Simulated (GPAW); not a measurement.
## 1T-NiO2 monolayer: work function by functional and basis

Aim: the work function of both faces of 1T-NiO2 monolayer, and its spread over functionals and bases. Where a layer proves gapped, the work function hangs on where the smearing puts the Fermi level, and the band edges take its place.

Main program and level: GPAW 26.7.0; GPAW, PAW setups; layer in a repeated cell with vacuum, relaxation of atoms and in-plane cell, in the first sound run; inputs show where later runs differ.

### 1. Starting point

The cell holds 3 atoms: 2 O and 1 Ni. Cell: a = 2.590 Å, b = 2.590 Å, c = 15.990 Å, α = 90.0°, β = 90.0°, γ = 120.0°. Vacuum lies along c.

### 2. Relaxation

Forces are removed first; all later runs use this geometry.

Contents of run.py:

```python
import json
import numpy as np
from ase import Atoms
from ase.filters import FrechetCellFilter
from ase.optimize import BFGS
from gpaw import GPAW, PW

slab = Atoms(
    ['O', 'Ni', 'O'],
    positions=[
        [1.29492, 0.74762, 7.00000],
        [0.00000, 0.00000, 7.99491],
        [-0.00000, 1.49525, 8.98982]],
    cell=[[2.58985, 0.0, 0.0], [-1.29492, 2.24287, 0.0], [0.0, 0.0, 15.9898]],
    pbc=[True, True, True])

slab.calc = GPAW(mode=PW(600), xc='PBE', kpts={'size': (12, 12, 1), 'gamma': True},
                 occupations={'name': 'fermi-dirac', 'width': 0.05}, nbands='160%',
                 convergence={'density': 1e-05}, maxiter=200,
                 symmetry={'tolerance': 1e-3}, txt='slab.txt')
result = {}
# The in-plane cell is free; stress needs a cell that repeats along all three vectors
path = []
opt = BFGS(FrechetCellFilter(slab, mask=[1, 1, 0, 0, 0, 1]), maxstep=0.2)
opt.attach(lambda: path.append((slab.get_potential_energy(), slab.positions.tolist(), slab.get_forces().tolist())))
result['relaxed'] = bool(opt.run(fmax=0.02, steps=45))
result['path'] = path
result['cell'] = slab.cell.tolist()
print('in-plane lattice', slab.cell.cellpar().round(4)[[0, 1, 5]])
energy = slab.get_potential_energy()
fermi = slab.calc.get_fermi_level()
v = slab.calc.get_electrostatic_potential().mean((0, 1)) - fermi
n = slab.calc.get_pseudo_density().mean((0, 1))
L = slab.cell[2, 2]
z = np.arange(len(v)) * L / len(v)
low, high = slab.positions[:, 2].min(), slab.positions[:, 2].max()
below, above = np.interp([low - 4.8, high + 4.8], z, v)
slopes = [np.interp(x, z, np.gradient(v, z)) for x in (low - 4.8, high + 4.8)]
eps = np.array([[slab.calc.get_eigenvalues(k, s) for k in range(len(slab.calc.get_ibz_k_points()))]
                for s in range(slab.calc.get_number_of_spins())]) - fermi
top, bottom = eps[eps < 0].max(), eps[eps > 0].min()
dipole = slab.get_dipole_moment()[2]
print(f'energy {energy:.4f} eV, Fermi level {fermi:.4f} eV, dipole {dipole:.5f} e A')
print(f'potential 4.8 A off the faces, from the Fermi level: lower {below:.4f} eV, upper {above:.4f} eV')
print(f'slope of the potential there: lower {slopes[0]:.5f}, upper {slopes[1]:.5f} eV/A')
print(f'nearest levels on the mesh: {top:.4f} and {bottom:.4f} eV')
print('magnetic moment', round(slab.get_magnetic_moment(), 3))
result.update(energy=energy, fermi=fermi, dipole=dipole, below=below, above=above, slopes=slopes, edges=[top, bottom],
              z=z.tolist(), v=v.tolist(), n=n.tolist(), positions=slab.positions.tolist(),
              forces=slab.get_forces(apply_constraint=False).tolist(), moments=slab.get_magnetic_moments().tolist())
json.dump(result, open('result.json', 'w'))
```

Launch:

```console
$ OMP_NUM_THREADS=1 OPENBLAS_NUM_THREADS=1 python run.py
```

What it wrote:

```text
Step          Energy          fmax
BFGS:    0      -18.648735        3.028114
BFGS:    1      -18.967687        2.058048
BFGS:    2      -19.244855        0.735392
BFGS:    3      -19.311387        0.805549
BFGS:    4      -19.390976        0.793865
BFGS:    5      -19.445766        0.496286
BFGS:    6      -19.463492        0.132247
BFGS:    7      -19.460666        0.024109
BFGS:    8      -19.459059        0.002132
in-plane lattice [  2.7988   2.7988 120.    ]
energy -19.4591 eV, Fermi level -4.2602 eV, dipole 0.00025 e A
potential 4.8 A off the faces, from the Fermi level: lower 7.4732 eV, upper 7.4721 eV
slope of the potential there: lower -0.00031, upper 0.00083 eV/A
nearest levels on the mesh: -0.6978 and 0.6715 eV
magnetic moment 0.0
```

The job ended after 2.7 min (1 thread of Arm Neoverse V2, shared host; peak memory 0.25 GiB).

This run has no spin polarisation, although Ni can carry a moment.

This step gave:

* dipole along the normal: 2.54e-4 e·Å
* levels nearest the Fermi level on the mesh: -0.6978, 0.6715 eV from the Fermi level

Electrostatic potential energy of an electron (without an applied field's), less the Fermi level, planar mean against z:

```tsv
z (Å)	electrostatic potential energy of an electron (without an applied field's), less the Fermi level, planar mean (eV)
0.0	7.47
0.5	7.47
1.0	7.47
1.5	7.47
2.0	7.47
2.5	7.47
3.0	7.47
3.5	7.47
4.0	7.47
4.5	7.47
5.0	7.45
5.5	7.37
6.0	6.84
6.5	3.17
7.0	-11.7
7.5	-8.99
8.0	-15.5
8.5	-8.91
9.0	-11.6
9.5	3.33
10.0	6.86
10.5	7.37
11.0	7.45
11.5	7.47
12.0	7.47
12.5	7.47
13.0	7.47
13.5	7.47
14.0	7.47
14.5	7.47
15.0	7.47
15.5	7.47
```

Table of pseudo valence density, planar mean by z:

z (Å), pseudo valence density, planar mean (e/Å³) and a bar:
```
     0.00       0.00 
     0.50       0.00 
     0.83       0.00 
     1.33       0.00 
     1.67       0.00 
     2.17       0.00 
     2.50       0.00 
     3.00       0.00 
     3.50       0.00 
     3.83       0.00 
     4.33       0.00 
     4.66       0.00 
     5.16       0.00 
     5.50       0.01 
     6.00       0.05 #
     6.50       0.36 ####
     6.83       0.90 ##########
     7.33       1.00 ###########
     7.66       1.70 ####################
     8.16       2.62 ##############################
     8.49       1.11 #############
     8.99       1.08 ############
     9.33       0.62 #######
     9.83       0.10 #
    10.33       0.01 
    10.66       0.00 
    11.16       0.00 
    11.49       0.00 
    11.99       0.00 
    12.33       0.00 
    12.83       0.00 
    13.32       0.00 
    13.66       0.00 
    14.16       0.00 
    14.49       0.00 
    14.99       0.00 
    15.32       0.00 
    15.82       0.00
```

The relaxation lowered the energy of the cell by 0.810 eV (energies extrapolated to zero smearing; the optimiser's log prints free energies). The largest force left on a free atom is 0.0021 eV/Å.

### 3. Plane waves, PBE

With the geometry fixed, the planar mean of the potential gives the vacuum level on each side.

This step: GPAW, PAW setups; slab in vacuum (GPAW 26.7.0).

The cell differs from the one that the last finished run ended in (c 15.990 → 15.937 Å).

Edit run.py of step 2 so:

```diff
@@ -3,4 +3,2 @@
 from ase import Atoms
-from ase.filters import FrechetCellFilter
-from ase.optimize import BFGS
 from gpaw import GPAW, PW
@@ -10,21 +8,14 @@
     positions=[
-        [1.29492, 0.74762, 7.00000],
-        [0.00000, 0.00000, 7.99491],
-        [-0.00000, 1.49525, 8.98982]],
-    cell=[[2.58985, 0.0, 0.0], [-1.29492, 2.24287, 0.0], [0.0, 0.0, 15.9898]],
-    pbc=[True, True, True])
+        [1.39939, 0.80794, 7.00000],
+        [-0.00000, -0.00000, 7.96872],
+        [-0.00000, 1.61588, 8.93744]],
+    cell=[[2.79879, -0.0, 0.0], [-1.39939, 2.42382, 0.0], [0.0, 0.0, 15.9374]],
+    pbc=[True, True, False])
 
-slab.calc = GPAW(mode=PW(600), xc='PBE', kpts={'size': (12, 12, 1), 'gamma': True},
+slab.calc = GPAW(mode=PW(500), xc='PBE', kpts={'size': (12, 12, 1), 'gamma': True},
                  occupations={'name': 'fermi-dirac', 'width': 0.05}, nbands='160%',
                  convergence={'density': 1e-05}, maxiter=200,
+                 poissonsolver={'dipolelayer': 'xy'},
                  symmetry={'tolerance': 1e-3}, txt='slab.txt')
 result = {}
-# The in-plane cell is free; stress needs a cell that repeats along all three vectors
-path = []
-opt = BFGS(FrechetCellFilter(slab, mask=[1, 1, 0, 0, 0, 1]), maxstep=0.2)
-opt.attach(lambda: path.append((slab.get_potential_energy(), slab.positions.tolist(), slab.get_forces().tolist())))
-result['relaxed'] = bool(opt.run(fmax=0.02, steps=45))
-result['path'] = path
-result['cell'] = slab.cell.tolist()
-print('in-plane lattice', slab.cell.cellpar().round(4)[[0, 1, 5]])
 energy = slab.get_potential_energy()
```

What it wrote:

```text
energy -18.7747 eV, Fermi level -4.2437 eV, dipole 0.00039 e A
potential 4.8 A off the faces, from the Fermi level: lower 7.4736 eV, upper 7.4654 eV
slope of the potential there: lower -0.00221, upper 0.00221 eV/A
nearest levels on the mesh: -0.6926 and 0.6667 eV
magnetic moment 0.0
```

The job ended after 17 s (1 thread; peak memory 0.18 GiB).

This step gave:

```
dipole along the normal                    : 3.91e-4 e·Å
levels nearest the Fermi level on the mesh : -0.6926, 0.6667 eV from the Fermi level
upper work function                        : 7.465 eV
lower work function                        : 7.474 eV
upper ionisation energy                    : 8.158 eV
```

Electrostatic potential energy of an electron (without an applied field's), less the Fermi level, planar mean against z:

```tsv
z (Å)	electrostatic potential energy of an electron (without an applied field's), less the Fermi level, planar mean (eV)
0.0	7.47
0.5	7.47
1.0	7.47
1.5	7.47
2.0	7.47
2.5	7.47
3.0	7.47
3.5	7.47
4.0	7.47
4.5	7.47
5.0	7.45
5.5	7.36
6.0	6.77
6.5	2.63
7.0	-12.0
7.5	-9.24
8.0	-15.4
8.5	-8.85
9.0	-11.0
9.5	3.70
10.0	6.90
10.5	7.37
11.0	7.45
11.5	7.46
12.0	7.46
12.5	7.46
13.0	7.46
13.5	7.47
14.0	7.47
14.5	7.47
15.0	7.47
15.5	7.47
```

Pseudo valence density, planar mean against z:

```tsv
z (Å)	pseudo valence density, planar mean (e/Å³)
4	4.4e-5
5	0.00137
6	0.0598
7	1.08
8	2.99
9	1.03
10	0.0465
11	0.00104
12	3.6e-5
```

The layer is gapped, so the Fermi level lies somewhere inside the gap, set by smearing and numerics, and these work functions are no property of the material; the band edges below the vacuum level are. The potential is flat to 0.002 eV/Å where it is read, so the vacuum is wide enough.

### 4. Self-consistent run: xc = "revPBE"

The same geometry under revPBE, to see how far the functional moves the levels against the vacuum.

Edit run.py of step 3 so:

```diff
@@ -14,3 +14,3 @@
 
-slab.calc = GPAW(mode=PW(500), xc='PBE', kpts={'size': (12, 12, 1), 'gamma': True},
+slab.calc = GPAW(mode=PW(500), xc='revPBE', kpts={'size': (12, 12, 1), 'gamma': True},
                  occupations={'name': 'fermi-dirac', 'width': 0.05}, nbands='160%',
```

What it wrote:

```text
energy -17.7345 eV, Fermi level -4.1151 eV, dipole 0.00039 e A
potential 4.8 A off the faces, from the Fermi level: lower 7.3372 eV, upper 7.3289 eV
slope of the potential there: lower -0.00220, upper 0.00220 eV/A
nearest levels on the mesh: -0.7038 and 0.6789 eV
magnetic moment 0.0
```

Run time: 17 s. Hardware: 1 thread; peak memory 0.18 GiB.

Numbers from this step:

```
levels nearest the Fermi level on the mesh : -0.7038, 0.6789 eV from the Fermi level
upper work function                        : 7.329 eV
lower work function                        : 7.337 eV
upper ionisation energy                    : 8.033 eV
```

Electrostatic potential energy of an electron (without an applied field's), less the Fermi level, planar mean against z:

```tsv
z (Å)	electrostatic potential energy of an electron (without an applied field's), less the Fermi level, planar mean (eV)
0.0	7.33
0.5	7.34
1.0	7.34
1.5	7.34
2.0	7.34
2.5	7.34
3.0	7.34
3.5	7.34
4.0	7.33
4.5	7.33
5.0	7.31
5.5	7.22
6.0	6.64
6.5	2.52
7.0	-12.1
7.5	-9.34
8.0	-15.5
8.5	-8.95
9.0	-11.1
9.5	3.59
10.0	6.77
10.5	7.23
11.0	7.31
11.5	7.32
12.0	7.33
12.5	7.33
13.0	7.33
13.5	7.33
14.0	7.33
14.5	7.33
15.0	7.33
15.5	7.33
```

The pseudo valence density, planar mean by z:

```tsv
z (Å)	pseudo valence density, planar mean (e/Å³)
0.00	0
0.38	0
0.76	0
1.33	0
1.71	0
2.09	0
2.47	0
3.04	3.2e-6
3.42	8.5e-6
3.79	2.3e-5
4.17	7.3e-5
4.74	5.1e-4
5.12	0.00200
5.50	0.00805
5.88	0.0343
6.45	0.331
6.83	0.941
7.21	1.03
7.59	1.48
8.16	2.50
8.54	1.02
8.92	1.10
9.30	0.629
9.87	0.0744
10.25	0.0165
10.62	0.00388
11.00	0.00102
11.57	1.4e-4
11.95	4.3e-5
12.33	1.2e-5
12.71	4.8e-6
13.28	0
13.66	0
14.04	0
14.42	0
14.99	0
15.37	0
15.75	0
```

Force by atom:

```tsv
atom	x (eV/Å)	y (eV/Å)	z (eV/Å)	size
O1	0.000	0.000	-0.259	0.259
Ni2	0.000	0.000	0.000	0.000
O3	0.000	0.000	0.259	0.259
```

The highest filled level lies 0.704 eV under the Fermi level, so the ionisation energy from the upper face is 7.329 + 0.704 = 8.033 eV, against 8.158 eV in the base run.

### 5. Self-consistent run: xc = "LDA"

The same geometry under LDA, to see how far the functional moves the levels against the vacuum.

Edit run.py of step 4 so:

```diff
@@ -14,3 +14,3 @@
 
-slab.calc = GPAW(mode=PW(500), xc='revPBE', kpts={'size': (12, 12, 1), 'gamma': True},
+slab.calc = GPAW(mode=PW(500), xc='LDA', kpts={'size': (12, 12, 1), 'gamma': True},
                  occupations={'name': 'fermi-dirac', 'width': 0.05}, nbands='160%',
```

What it wrote:

```text
energy -21.4275 eV, Fermi level -4.5836 eV, dipole 0.00039 e A
potential 4.8 A off the faces, from the Fermi level: lower 7.8075 eV, upper 7.7992 eV
slope of the potential there: lower -0.00221, upper 0.00221 eV/A
nearest levels on the mesh: -0.6321 and 0.6049 eV
magnetic moment 0.0
```

Wall time 16 s (1 thread); peak memory 0.17 GiB.

This step gave:

```yaml
levels_nearest_the_fermi_level_on_the_mesh: -0.6321, 0.6049 eV from the Fermi level
upper_work_function: 7.799 eV
lower_work_function: 7.807 eV
upper_ionisation_energy: 8.431 eV
```

The highest filled level lies 0.632 eV under the Fermi level, so the ionisation energy from the upper face is 7.799 + 0.632 = 8.431 eV, against 8.158 eV in the base run.

### 6. Self-consistent run: xc = "vdW-DF2"

The same geometry under vdW-DF2, to see how far the functional moves the levels against the vacuum (the van der Waals functionals take revPBE setups).

Edit run.py of step 5 so:

```diff
@@ -14,3 +14,3 @@
 
-slab.calc = GPAW(mode=PW(500), xc='LDA', kpts={'size': (12, 12, 1), 'gamma': True},
+slab.calc = GPAW(mode=PW(500), xc='vdW-DF2', kpts={'size': (12, 12, 1), 'gamma': True},
                  occupations={'name': 'fermi-dirac', 'width': 0.05}, nbands='160%',
```

What it wrote:

```text
energy -94.4642 eV, Fermi level -4.7929 eV, dipole 0.00039 e A
potential 4.8 A off the faces, from the Fermi level: lower 8.1244 eV, upper 8.1161 eV
slope of the potential there: lower -0.00226, upper 0.00226 eV/A
nearest levels on the mesh: -0.7494 and 0.7223 eV
magnetic moment 0.0
```

Elapsed: 22 s, on 1 thread; peak memory 0.28 GiB.

Numbers from this step:

```
levels nearest the Fermi level on the mesh : -0.7494, 0.7223 eV from the Fermi level
upper work function                        : 8.116 eV
lower work function                        : 8.124 eV
upper ionisation energy                    : 8.866 eV
```

The electrostatic potential energy of an electron (without an applied field's), less the Fermi level, planar mean by z:

z (Å), electrostatic potential energy of an electron (without an applied field's), less the Fermi level, planar mean (eV) and a bar from the least value:
```
        0        8.1 ##############################
        1        8.1 ##############################
        2        8.1 ##############################
        3        8.1 ##############################
        4        8.1 ##############################
        5        8.1 ##############################
        6        7.3 #############################
        7      -11.7 #####
        8      -15.4 
        9      -10.7 ######
       10        7.5 #############################
       11        8.1 ##############################
       12        8.1 ##############################
       13        8.1 ##############################
       14        8.1 ##############################
       15        8.1 ##############################
```

The highest filled level lies 0.749 eV under the Fermi level, so the ionisation energy from the upper face is 8.116 + 0.749 = 8.866 eV, against 8.158 eV in the base run.

### 7. Self-consistent run: xc = "RPBE"

The same geometry under RPBE, to see how far the functional moves the levels against the vacuum.

Edit run.py of step 6 so:

```diff
@@ -14,3 +14,3 @@
 
-slab.calc = GPAW(mode=PW(500), xc='vdW-DF2', kpts={'size': (12, 12, 1), 'gamma': True},
+slab.calc = GPAW(mode=PW(500), xc='RPBE', kpts={'size': (12, 12, 1), 'gamma': True},
                  occupations={'name': 'fermi-dirac', 'width': 0.05}, nbands='160%',
```

What it wrote:

```text
energy -17.5588 eV, Fermi level -4.1057 eV, dipole 0.00039 e A
potential 4.8 A off the faces, from the Fermi level: lower 7.3351 eV, upper 7.3268 eV
slope of the potential there: lower -0.00219, upper 0.00219 eV/A
nearest levels on the mesh: -0.7067 and 0.6816 eV
magnetic moment 0.0
```

Elapsed: 17 s, on 1 thread; peak memory 0.18 GiB.

Numbers from this step:

```yaml
levels_nearest_the_fermi_level_on_the_mesh: -0.7067, 0.6816 eV from the Fermi level
upper_work_function: 7.327 eV
lower_work_function: 7.335 eV
upper_ionisation_energy: 8.033 eV
```

The highest filled level lies 0.707 eV under the Fermi level, so the ionisation energy from the upper face is 7.327 + 0.707 = 8.033 eV, against 8.158 eV in the base run.

### 8. OptPBE vdW: xc = "optPBE-vdW"

The same geometry under optPBE-vdW, to see how far the functional moves the levels against the vacuum (the van der Waals functionals take revPBE setups).

Edit run.py of step 7 so:

```diff
@@ -14,3 +14,3 @@
 
-slab.calc = GPAW(mode=PW(500), xc='RPBE', kpts={'size': (12, 12, 1), 'gamma': True},
+slab.calc = GPAW(mode=PW(500), xc='optPBE-vdW', kpts={'size': (12, 12, 1), 'gamma': True},
                  occupations={'name': 'fermi-dirac', 'width': 0.05}, nbands='160%',
```

What it wrote:

```text
energy -33.5113 eV, Fermi level -4.5251 eV, dipole 0.00039 e A
potential 4.8 A off the faces, from the Fermi level: lower 7.7944 eV, upper 7.7862 eV
slope of the potential there: lower -0.00227, upper 0.00227 eV/A
nearest levels on the mesh: -0.7194 and 0.6936 eV
magnetic moment 0.0
```

Run time: 22 s. Hardware: 1 thread; peak memory 0.28 GiB.

Numbers from this step:

- dipole along the normal: 3.90e-4 e·Å
- levels nearest the Fermi level on the mesh: -0.7194, 0.6936 eV from the Fermi level
- upper work function: 7.786 eV
- lower work function: 7.794 eV
- upper ionisation energy: 8.506 eV

The highest filled level lies 0.719 eV under the Fermi level, so the ionisation energy from the upper face is 7.786 + 0.719 = 8.506 eV, against 8.158 eV in the base run.

### 9. Real-space grid: mode = "fd"

A real-space grid is a second complete basis, so it checks the plane-wave result.

Edit run.py of step 8 so:

```diff
@@ -3,3 +3,3 @@
 from ase import Atoms
-from gpaw import GPAW, PW
+from gpaw import GPAW
 
@@ -14,3 +14,3 @@
 
-slab.calc = GPAW(mode=PW(500), xc='optPBE-vdW', kpts={'size': (12, 12, 1), 'gamma': True},
+slab.calc = GPAW(mode='fd', h=0.18, xc='PBE', kpts={'size': (12, 12, 1), 'gamma': True},
                  occupations={'name': 'fermi-dirac', 'width': 0.05}, nbands='160%',
```

What it wrote:

```text
energy -20.2420 eV, Fermi level -7.4800 eV, dipole 0.00038 e A
potential 4.8 A off the faces, from the Fermi level: lower 7.4841 eV, upper 7.4759 eV
slope of the potential there: lower -0.00001, upper 0.00001 eV/A
nearest levels on the mesh: -0.6937 and 0.6681 eV
magnetic moment 0.0
```

Run time: 36 s. Hardware: 1 thread; peak memory 0.27 GiB.

This step gave:

```yaml
dipole_along_the_normal: 3.82e-4 e·Å
levels_nearest_the_fermi_level_on_the_mesh: -0.6937, 0.6681 eV from the Fermi level
upper_work_function: 7.476 eV
lower_work_function: 7.484 eV
upper_ionisation_energy: 8.170 eV
```

The highest filled level lies 0.694 eV under the Fermi level, so the ionisation energy from the upper face is 7.476 + 0.694 = 8.170 eV, against 8.158 eV in the base run.

(Continued in part 2 of 2.)

[Logs are printed without paths, hosts, clocks, repeated set-up lines and the standing remarks that a program may print on its own settings, such as how far it seeks lower states.]

[Hosts, paths, dates, database ids (printed as entryN), source tags and the programs' standing remarks are cut or masked in the printed files.]
